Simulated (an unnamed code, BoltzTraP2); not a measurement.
# Rb3SBr (invented, antiperovskite type): band edges, effective masses and transport

Aim: where do the bands of Rb3SBr (invented, antiperovskite type) have their extrema, how heavy are electrons and holes, and what Seebeck coefficient follows?

Program: the unnamed code. Level of theory: DFT LDA, scalar-relativistic, plane waves, PAW. Results are calculated unless marked as measured.

## Step 1: Starting point

It takes space group Pm-3m (No. 221, cubic). Conventional cell: a = 6.720 Å, b = 6.720 Å, c = 6.720 Å, α = 90.00°, β = 90.00°, γ = 90.00°. Nearest to Br lie 12 Rb at 4.75 Å. S has 6 Rb at 3.36 Å nearest. Nearest to Rb lie 2 S at 3.36 Å. Farther neighbours and most contacts between anions are not listed.

## Step 2: A first look on a coarse mesh

A coarse mesh with broad smearing shows cheaply whether there is a gap and how far the cell is from rest. The later settings follow from it.

Input file input.yaml:

```yaml
crystal:
  lattice:
    - [6.72, 0.0, 0.0]
    - [0.0, 6.72, 0.0]
    - [0.0, 0.0, 6.72]
  atoms:
    - { symbol: Br, position: [0.0, 0.0, 0.0] }
    - { symbol: S, position: [0.5, 0.5, 0.5] }
    - { symbol: Rb, position: [0.5, 0.5, 0.0] }
    - { symbol: Rb, position: [0.5, 0.0, 0.5] }
    - { symbol: Rb, position: [0.0, 0.5, 0.5] }
kpoints:
  mp_grid: { grid: [4, 4, 4] }
hamiltonian:
  xc: lda
scf:
  occupations: { method: gaussian, width: 0.1 }
output:
  forces: true
  stress: true
  eigenvalues: true
```

Run with:

```
$ dft run input.yaml --threads 4 --pin off --max-ram 9216MiB --backend cpu --events-out ev --progress --plain --runs-dir out
```

Numbers of over 12 decimals in the logs are rounded to 6 here.

What it wrote:

```text
Engine: dft, aarch64-unknown-linux-gnu
Pseudopotentials: kind: paw
Pseudopotential: Br, paw, valence charge 7, recommended cutoff 420 eV (normal), Br.paw
Pseudopotential: S, paw, valence charge 6, recommended cutoff 420 eV (normal), S.paw
Pseudopotential: Rb, paw, valence charge 9, recommended cutoff 420 eV (normal), Rb.paw
Functional definition: SPW92
  exchange = slater_x
  correlation = pw_c
Crystal: 5 atoms, lattice volume = 303.464 Å³
Basis set: ecut = 420 eV, 6031 PW (Γ)
Bands: 25, of which v1, the nominal top of the filled ones, is band 20 counted from 1 (19 counted from 0)
Symmetry: 48 space group operations
Space group: Pm-3m (ITA 221), of the structure as read, at distance tolerance 6.7e-5 Å
k-points: 10 of 64
Non-local potential: Br, projectors of the file, l = 0: 2, l = 1: 2, l = 2: 2
Non-local potential: S, projectors of the file, l = 0: 2, l = 1: 2, l = 2: 2
Non-local potential: Rb, projectors of the file, l = 0: 3, l = 1: 2, l = 2: 2
PAW form: soft (Blöchl's): semilocal exchange-correlation on the pseudo side does not see the compensation charge
PAW frozen core: Br, regenerated for the run's functional, and the local potential with it (the file was generated under x = pbe(κ = 0.804, μ = 0.219515), c = pbe(β = 0.066725))
PAW frozen core: S, regenerated for the run's functional, and the local potential with it (the file was generated under x = pbe(κ = 0.804, μ = 0.219515), c = pbe(β = 0.066725))
PAW frozen core: Rb, regenerated for the run's functional, and the local potential with it (the file was generated under x = pbe(κ = 0.804, μ = 0.219515), c = pbe(β = 0.066725))
PAW one-centre angular grid: Br, 110 points (default); XC on 64 Gauss nodes
PAW one-centre angular grid: S, 110 points (default); XC on 64 Gauss nodes
PAW one-centre angular grid: Rb, 110 points (default); XC on 64 Gauss nodes
Initial density: superposition of atomic densities (neutral atoms: chi_scale 0, normalization atom), corrected by the library's trained network
Initial wavefunctions: pseudopotential atomic-orbital guess
Functional: x = slater, c = lda
SCF iter   1: F=—  HF=-13080.672394 eV  |F-HF|=—  |Δ(HF+E_count)|=         —  Δρ=3.25e-3  dr2=2.60e-2  ethr=1.77e-3  ⟨swp⟩=8.0  Hψ=1214  notcnv=0
preconditioner: auto → Resta (q_TF=auto, 1.946 Å⁻¹)  ε∞=2.3  [insulator: Δε(μ)=1.104 eV  Ē_g=11.052 eV  σ=0.100 eV  W_gap=1.00  n_scr=32 (ndim 8)  ℏωp=12.4 eV  f_vac=0.257  D(μ)=0.00/eV (n_scr^D=0)  ε∞_Penn≈2.3]
SCF iter   2: F=—  HF=-13080.668528 eV  |F-HF|=—  |Δ(HF+E_count)|=   3.87e-3  Δρ=1.67e-3  dr2=5.75e-3  ethr=6.50e-5  ⟨swp⟩=2.0  Hψ=417  notcnv=0
SCF iter   3: F=—  HF=-13080.667984 eV  |F-HF|=—  |Δ(HF+E_count)|=   5.44e-4  Δρ=5.12e-4  dr2=1.77e-3  ethr=1.44e-5  ⟨swp⟩=2.0  Hψ=335  notcnv=0
automatic band count: iteration 3 solves 24 bands in place of 25: the levels show a gap, and the empty bands left out lie too high to hold charge; the band table lists the bands solved (type scf.n_extra_bands for more)
SCF iter   4: F=—  HF=-13080.667707 eV  |F-HF|=—  |Δ(HF+E_count)|=   2.77e-4  Δρ=9.83e-5  dr2=5.19e-5  ethr=4.42e-6  ⟨swp⟩=2.0  Hψ=318  notcnv=0
SCF iter   5: F=—  HF=-13080.667670 eV  |F-HF|=—  |Δ(HF+E_count)|=   3.70e-5  Δρ=4.27e-5  dr2=8.34e-6  ethr=1.30e-7  ⟨swp⟩=2.7  Hψ=475  notcnv=0
SCF iter   6: F=—  HF=-13080.667671 eV  |F-HF|=—  |Δ(HF+E_count)|=   1.02e-6  Δρ=1.23e-5  dr2=5.61e-7  ethr=2.08e-8  ⟨swp⟩=2.0  Hψ=380  notcnv=0
SCF iter   7: F=-13080.667672 eV  HF=-13080.667672 eV  |F-HF|=1.71e-8  |Δ(HF+E_count)|=   5.74e-7  Δρ=3.83e-6  dr2=3.83e-8  ethr=2.50e-10  ⟨swp⟩=7.7  Hψ=1340  notcnv=0
SCF 1 converged in 7 iterations: F = -13080.667672 eV  dr2 = 3.83e-8
  greatest PAW one-centre occupation: 0.973 electrons in one spin orbital (limit 2), on the Rb atom at site 3 (counted from 0), in its partial waves of l = 0
SCF converged after 7 iterations
Free energy (F): -13080.667672 eV
Harris-Foulkes:  -13080.667672 eV  (|F-HF|=1.71e-8)
Internal energy: -13080.667672 eV  (E = F + TS)
E sigma→0 (E₀):  -13080.667672 eV
Fermi energy:    1.237116 eV
--- Per-component energies (eV) ---
  E_band       = -389.869950
  E_kinetic    = 814.837537
  E_local      = -2588.712337  (includes V_loc(G=0)·N_el)
  E_nonlocal   = 632.370774
  E_hartree    = 743.533083
  E_xc         = -742.020734
  E_vxc        = -598.354800  (∫ρ·V_xc dr)
  E_paw        = -10300.057545  (= ΣΔE_a)
  E_vpaw       = -137.082653  (= ΣTr[D̂ρ^β])
  E_aug_tail   = -0.000003  (compensation charges beyond the density's cutoff)
  E_ewald      = -1641.791934
  E_core_change = 1.173486  (= ΣΔE_core)
  E_smearing   = -0.000000  (= −TS)
  E_closure    = -0.000000  (closes the sum)
  Σ components = -13080.667672   (vs F -13080.667672, Δ=0.00e0)
--- Forces (eV/Å), atoms counted from 1 ---
  atom   1  Br    -0.00000000     0.00000000     0.00000000
  atom   2  S      0.00000000    -0.00000000     0.00000000
  atom   3  Rb     0.00000000     0.00000000     0.00000000
  atom   4  Rb     0.00000000    -0.00000000    -0.00000000
  atom   5  Rb     0.00000000     0.00000000    -0.00000000
  max |Σ_I F_I| component: 6.71e-30 eV/Å
--- Stress (GPa, compression-positive) ---
       -2.075292       0.000000       0.000000
        0.000000      -2.075292       0.000000
        0.000000       0.000000      -2.075292
  P = ⅓ Tr σ = -2.0753 GPa (-20.753 kbar)
--- Band table (eV; the first three rows and the last of 10) ---
  k-point 0: bands = [... 16 lower, -0.8636, 0.6645, 0.6645, 0.6645, 1.7990, 3.8897, 3.8897, 4.7559]
  k-point 1: bands = [... 16 lower, -0.8659, 0.3397, 0.6365, 0.6365, 2.2251, 3.8473, 4.1681, 4.8845]
  k-point 2: bands = [... 16 lower, -0.8681, 0.0787, 0.6093, 0.6093, 3.0758, 3.1440, 4.6746, 5.0726]
  k-point 9: bands = [... 16 lower, -0.9113, 0.0109, 0.0109, 0.0109, 4.2886, 4.3299, 4.3299, 4.3299]
```

It took 1.2 s on 4 threads of Arm Neoverse V2, shared host; peak memory 0.52 GiB.

In the SCF lines HF is the Harris–Foulkes energy and dr2 the Hartree energy of the density residual, in eV; the loop may stop once dr2 is under the threshold and the program's other checks hold. Hψ counts applications of the Hamiltonian.

Numbers from this step:

```
free energy                         : -13080.6677 eV
pressure                            : -2.075 GPa
energy per atom                     : -2616.1335 eV
volume per atom                     : 60.69 Å³
VBM k                               : 0, 0, 0
CBM k                               : 0, 0, 0
gap on the ground-state mesh        : 1.134 eV
direct gap on the ground-state mesh : 1.134 eV
```

The cell starts stretched (-2.1 GPa), and the mesh shows a gap of 1.13 eV.

## Step 3: Relaxing the structure, k-mesh 4×4×4

Band edges move by tens of meV for each per cent of volume, so cell and ions are relaxed before anything is read from the bands.

input.yaml: that of step 2 with these lines changed.

```diff
@@ -16,3 +16,3 @@
 scf:
-  occupations: { method: gaussian, width: 0.1 }
+  occupations: { method: gaussian, width: 0.02 }
 output:
@@ -21 +21,6 @@
   eigenvalues: true
+relax:
+  adjacent_minimum: "off"
+  f_tol: 0.005
+  max_steps: 80
+  cell: { stress_tol: 0.05 }
```

What it wrote:

```text
[...]
Crystal: 5 atoms, lattice volume = 303.464 Å³
Basis set: ecut = 420 eV, 6031 PW (Γ)
Bands: 25, of which v1, the nominal top of the filled ones, is band 20 counted from 1 (19 counted from 0)
Symmetry: 48 space group operations
[...]
k-points: 10 of 64
[...]
SCF iter   1: F=—  HF=-13080.672380 eV  |F-HF|=—  |Δ(HF+E_count)|=         —  Δρ=3.25e-3  dr2=2.60e-2  ethr=1.77e-3  ⟨swp⟩=8.9  Hψ=1267  notcnv=0
[...]
SCF iter   7: F=-13080.667672 eV  HF=-13080.667672 eV  |F-HF|=1.63e-8  |Δ(HF+E_count)|=   5.77e-7  Δρ=3.64e-6  dr2=3.64e-8  ethr=2.50e-10  ⟨swp⟩=11.3  Hψ=1430  notcnv=0
SCF 1 converged in 7 iterations: F = -13080.667672 eV  dr2 = 3.64e-8
[...]
relax step   1: F+E_penalty+E_count = -13080.66767158 eV  Δ(F+E_penalty+E_count) = +0.000e0 eV  max|allowed force component| = 1.434e-29 eV/Å  Δτ_max = 0.0000 Å  P = -2.075 GPa  Ω = 303.464 Å³  (7 SCF iters, dr2 threshold 1.00e-7 eV, accepted)
Crystal: 5 atoms, lattice volume = 284.623 Å³
Basis set: ecut = 420 eV, 5497 PW (Γ)
[...]
iter 1 solved again at ethr=9.48e-5 eV; its pass at ethr=3.10e-3 eV (dr2=3.79e-2 eV) is discarded
[...]
SCF iter   6: F=-13080.902304 eV  HF=-13080.902304 eV  |F-HF|=4.86e-7  |Δ(HF+E_count)|=   6.84e-6  Δρ=8.14e-6  dr2=3.87e-7  ethr=1.25e-9  ⟨swp⟩=9.9  Hψ=1561  notcnv=0
SCF 2 converged in 6 iterations: F = -13080.902304 eV  dr2 = 3.87e-7
relax step   2: F+E_penalty+E_count = -13080.90230437 eV  Δ(F+E_penalty+E_count) = -2.346e-1 eV  max|allowed force component| = 4.766e-30 eV/Å  Δτ_max = 0.0000 Å  P = -1.889 GPa  Ω = 284.623 Å³  energy of the carried Pulay correction = +4.840e-4 eV  (6 SCF iters, dr2 threshold 5.00e-7 eV, accepted)
Crystal: 5 atoms, lattice volume = 244.180 Å³
Basis set: ecut = 420 eV, 4801 PW (Γ)
[...]
SCF iter   7: F=-13081.281463 eV  HF=-13081.281463 eV  |F-HF|=1.09e-7  |Δ(HF+E_count)|=   2.15e-6  Δρ=3.40e-6  dr2=5.65e-8  ethr=1.25e-9  ⟨swp⟩=11.5  Hψ=1390  notcnv=0
SCF 3 converged in 7 iterations: F = -13081.281463 eV  dr2 = 5.65e-8
[...]
relax step   3: F+E_penalty+E_count = -13081.28146332 eV  Δ(F+E_penalty+E_count) = -3.792e-1 eV  max|allowed force component| = 2.998e-30 eV/Å  Δτ_max = 0.0000 Å  P = -0.943 GPa  Ω = 244.180 Å³  energy of the carried Pulay correction = +1.636e-3 eV  (7 SCF iters, dr2 threshold 5.00e-7 eV, accepted)
[...]
relax step   4: F+E_penalty+E_count = -13081.32088176 eV  Δ(F+E_penalty+E_count) = -3.942e-2 eV  max|allowed force component| = 4.030e-30 eV/Å  Δτ_max = 0.0000 Å  P = +0.741 GPa  Ω = 214.023 Å³  energy of the carried Pulay correction = +2.612e-3 eV  (7 SCF iters, dr2 threshold 5.00e-7 eV, accepted)
[...]
relax step   5: F+E_penalty+E_count = -13081.34350572 eV  Δ(F+E_penalty+E_count) = -2.262e-2 eV  max|allowed force component| = 4.234e-30 eV/Å  Δτ_max = 0.0000 Å  P = -0.099 GPa  Ω = 226.327 Å³  energy of the carried Pulay correction = +2.200e-3 eV  (6 SCF iters, dr2 threshold 5.00e-7 eV, accepted)
[...]
relax step   6: F+E_penalty+E_count = -13081.34406687 eV  Δ(F+E_penalty+E_count) = -5.612e-4 eV  max|allowed force component| = 3.201e-30 eV/Å  Δτ_max = 0.0000 Å  P = -0.008 GPa  Ω = 224.804 Å³  energy of the carried Pulay correction = +2.250e-3 eV  (6 SCF iters, dr2 threshold 2.45e-8 eV, accepted)
[...]
SCF iter   5: F=-13081.342151 eV  HF=-13081.342151 eV  |F-HF|=3.64e-12  |Δ(HF+E_count)|=  5.28e-11  Δρ=1.15e-7  dr2=2.31e-11  ethr=1.00e-12  ⟨swp⟩=5.9  Hψ=1112  notcnv=0
SCF 7 converged in 5 iterations: F = -13081.342151 eV  dr2 = 2.31e-11
[...]
relax step   7: F+E_penalty+E_count = -13081.34215090 eV  Δ(F+E_penalty+E_count) = +1.916e-3 eV  max|allowed force component| = 3.964e-30 eV/Å  Δτ_max = 0.0000 Å  P = -0.010 GPa  Ω = 224.804 Å³  stress off target by 1.04e-2 GPa  SCF on the basis re-selected at this cell (its energy is not comparable with the rows above)  (5 SCF iters)
basis re-selected at this cell: Δ(F+E_penalty+E_count) = +1.916e-3 eV, ΔP = -0.002 GPa vs the last step (what re-selecting the basis moved, of the pressure what is left beyond the Pulay correction that the steps carried, after the strain that the cell walked since its last selection, with what the two solves' SCF thresholds leave and, on support functions, any second-order correction that the steps lacked; it is no m [...]
SCF converged after 5 iterations
Free energy (F): -13081.342151 eV
[...]
Internal energy: -13081.342151 eV  (E = F + TS)
E sigma→0 (E₀):  -13081.342151 eV
Fermi energy:    2.971049 eV
[...]
--- Stress (GPa, compression-positive) ---
       -0.010393       0.000000      -0.000000
        0.000000      -0.010393       0.000000
       -0.000000       0.000000      -0.010393
  P = ⅓ Tr σ = -0.0104 GPa (-0.104 kbar)
--- Band table (eV; the first three rows and the last of 10) ---
  k-point 0: bands = [... 16 lower, 0.2328, 2.4794, 2.4794, 2.4794, 3.4623, 5.4566, 5.4566, 6.2497, ... 1 higher]
  k-point 1: bands = [... 16 lower, 0.2196, 1.9009, 2.4181, 2.4181, 4.0173, 5.6372, 5.8038, 6.4138, ... 1 higher]
  k-point 2: bands = [... 16 lower, 0.2064, 1.4334, 2.3615, 2.3615, 4.8821, 5.3387, 6.3605, 6.6586, ... 1 higher]
  k-point 9: bands = [... 16 lower, 0.1567, 1.2438, 1.2438, 1.2438, 5.9864, 6.3049, 6.3049, 6.3049, ... 1 higher]
--- Relaxed structure (6 steps of the walk, 6 accepted, 1 SCFs on fresh bases) ---
  F+E_penalty+E_count = -13081.34215090 eV   max|allowed force component| = 3.964e-30 eV/Å   (the final SCF, on the basis selected at the relaxed cell)
  cell:  # Å, volume = 224.8040 Å³
    - [6.080436, 0, 0]
    - [0, 6.080436, 0]
    - [0, 0, 6.080436]
  atoms:
    - { symbol: Br, position: [0, 0, 0] }
    - { symbol: S, position: [0.5, 0.5, 0.5] }
    - { symbol: Rb, position: [0.5, 0.5, 0] }
    - { symbol: Rb, position: [0.5, 0, 0.5] }
    - { symbol: Rb, position: [0, 0.5, 0.5] }
```

The job ended after 8.9 s (4 threads; peak memory 0.55 GiB).

Relaxation path:

```
step  energy less that of the first step (eV)  largest force component (eV/Å)  pressure (GPa)  volume (Å³)
   1                                   0.0000                          0.0000           -2.08       303.46
   2                                  -0.2346                          0.0000           -1.89       284.62
   3                                  -0.6138                          0.0000           -0.94       244.18
   4                                  -0.6532                          0.0000            0.74       214.02
   5                                  -0.6758                          0.0000           -0.10       226.33
   6                                  -0.6764                          0.0000           -0.01       224.80
  7*                                  -0.6745                          0.0000           -0.01       224.80
```

Relaxation steps marked * repeat the geometry before them on a plane-wave basis chosen anew for their cell, so energy and pressure can jump there.

The run keeps the 48 symmetry operations that it works with, so distortions that break them were not tested.

```
conventional cell, symmetrised  before  after   change
                         a (Å)   6.720  6.080   -9.5 %
                         b (Å)   6.720  6.080   -9.5 %
                         c (Å)   6.720  6.080   -9.5 %
              volume (Å³/atom)   60.69  44.96  -25.9 %
```

Final coordinates:

```xyz
5
Lattice="6.0804 0.0000 0.0000 0.0000 6.0804 0.0000 0.0000 0.0000 6.0804" Properties=species:S:1:pos:R:3 pbc="T T T"
Br    0.0000    0.0000    0.0000
S     3.0402    3.0402    3.0402
Rb    3.0402    3.0402    0.0000
Rb    3.0402    0.0000    3.0402
Rb    0.0000    3.0402    3.0402
```

Numbers from this step:

| Quantity | Value |
| --- | --- |
| free energy | -13081.3422 eV |
| pressure | -0.01039 GPa |
| energy per atom | -2616.2684 eV |
| volume per atom | 44.96 Å³ |
| gap on the ground-state mesh | 0.9829 eV |
| direct gap on the ground-state mesh | 0.9829 eV |

The relaxation ends with a pressure of -0.01 GPa.

## Step 4: Relaxation, k-mesh 6×6×6

This relaxation starts from the cell in which the run before ended, with a plane-wave basis chosen for that cell.

input.yaml: that of step 3 with these lines changed.

```diff
@@ -2,5 +2,5 @@
   lattice:
-    - [6.72, 0.0, 0.0]
-    - [0.0, 6.72, 0.0]
-    - [0.0, 0.0, 6.72]
+    - [6.0804357932, 0.0, 0.0]
+    - [0.0, 6.0804357932, 0.0]
+    - [0.0, 0.0, 6.0804357932]
   atoms:
@@ -12,3 +12,3 @@
 kpoints:
-  mp_grid: { grid: [4, 4, 4] }
+  mp_grid: { grid: [6, 6, 6] }
 hamiltonian:
```

What it wrote:

```text
[...]
Crystal: 5 atoms, lattice volume = 224.804 Å³
Basis set: ecut = 420 eV, 4385 PW (Γ)
Bands: 25, of which v1, the nominal top of the filled ones, is band 20 counted from 1 (19 counted from 0)
Symmetry: 48 space group operations
[...]
k-points: 20 of 216
[...]
--- Relaxed structure (1 steps of the walk, 1 accepted, 1 SCFs on fresh bases) ---
[...]
cell:  # Å, volume = 224.8040 Å³
    - [6.0804357932, 0.0, 0.0]
    - [0.0, 6.0804357932, 0.0]
    - [0.0, 0.0, 6.0804357932]
  atoms:
    - { symbol: Br, position: [0.0, 0.0, 0.0] }
    - { symbol: S, position: [0.5, 0.5, 0.5] }
    - { symbol: Rb, position: [0.5, 0.5, 0.0] }
    - { symbol: Rb, position: [0.5, 0.0, 0.5] }
    - { symbol: Rb, position: [0.0, 0.5, 0.5] }
[key lines of the parts left out:]
SCF converged after 4 iterations
Free energy (F): -13081.343992 eV
Fermi energy:    2.969260 eV
P = ⅓ Tr σ = -0.0150 GPa (-0.150 kbar)
```

Run time: 3.9 s. Hardware: 4 threads; peak memory 0.52 GiB.

Little changed from the start: no atom moved by 0.005 Å and no cell edge by 0.1 %.

Numbers from this step:

```yaml
free_energy: -13081.3440 eV
pressure: -0.01500 GPa
energy_per_atom: -2616.2688 eV
gap_on_the_ground_state_mesh: 0.9863 eV
direct_gap_on_the_ground_state_mesh: 0.9863 eV
```

For the gap on the ground-state mesh, step 3 gave 0.983 eV; this run, with k-mesh 6×6×6, gives 0.986 eV.

## Step 5: Tighter thresholds

The runs that follow take small differences, which need a base closer to rest than an ordinary relaxation gives.

input.yaml: that of step 4 with these lines changed.

```diff
@@ -16,3 +16,3 @@
 scf:
-  occupations: { method: gaussian, width: 0.02 }
+  occupations: { method: fixed }
 output:
@@ -23,4 +23,4 @@
   adjacent_minimum: "off"
-  f_tol: 0.005
-  max_steps: 80
-  cell: { stress_tol: 0.05 }
+  f_tol: 0.001
+  max_steps: 60
+  cell: { stress_tol: 0.01 }
```

What it wrote:

```text
[...]
Crystal: 5 atoms, lattice volume = 224.804 Å³
Basis set: ecut = 420 eV, 4385 PW (Γ)
Bands: 25, of which v1, the nominal top of the filled ones, is band 20 counted from 1 (19 counted from 0)
Symmetry: 48 space group operations
[...]
k-points: 20 of 216
[...]
--- Relaxed structure (2 steps of the walk, 2 accepted, 1 SCFs on fresh bases) ---
[...]
cell:  # Å, volume = 224.7108 Å³
    - [6.079595, 0, 0]
    - [0, 6.079595, 0.0]
    - [0, 0.0, 6.079595]
  atoms:
    - { symbol: Br, position: [0, 0, 0] }
    - { symbol: S, position: [0.500000, 0.500000, 0.500000] }
    - { symbol: Rb, position: [0.500000, 0.500000, 0] }
    - { symbol: Rb, position: [0.500000, 0, 0.500000] }
    - { symbol: Rb, position: [0, 0.500000, 0.500000] }
[key lines of the parts left out:]
SCF converged after 6 iterations
Free energy (F): -13081.343999 eV
Fermi energy:    2.479083 eV
P = ⅓ Tr σ = -0.0093 GPa (-0.093 kbar)
```

The job ended after 5.8 s (4 threads; peak memory 0.51 GiB; 21 s of CPU time).

Little changed from the start: no atom moved by 0.005 Å and no cell edge by 0.1 %.

This step gave:

- pressure: -0.009346 GPa
- volume per atom: 44.94 Å³
- gap on the ground-state mesh: 0.9858 eV
- direct gap on the ground-state mesh: 0.9858 eV

(Part 1 of 4 ends here.)

[Launcher and loader lines and one remark on files are left out of these logs.]

[Logs are printed without paths, hosts, clocks, repeated set-up lines and the standing remarks that a program may print on its own settings, such as how far it seeks lower states.]

[Hosts, paths, dates, database ids (printed as entryN), source tags and the programs' standing remarks are cut or masked in the printed files.]
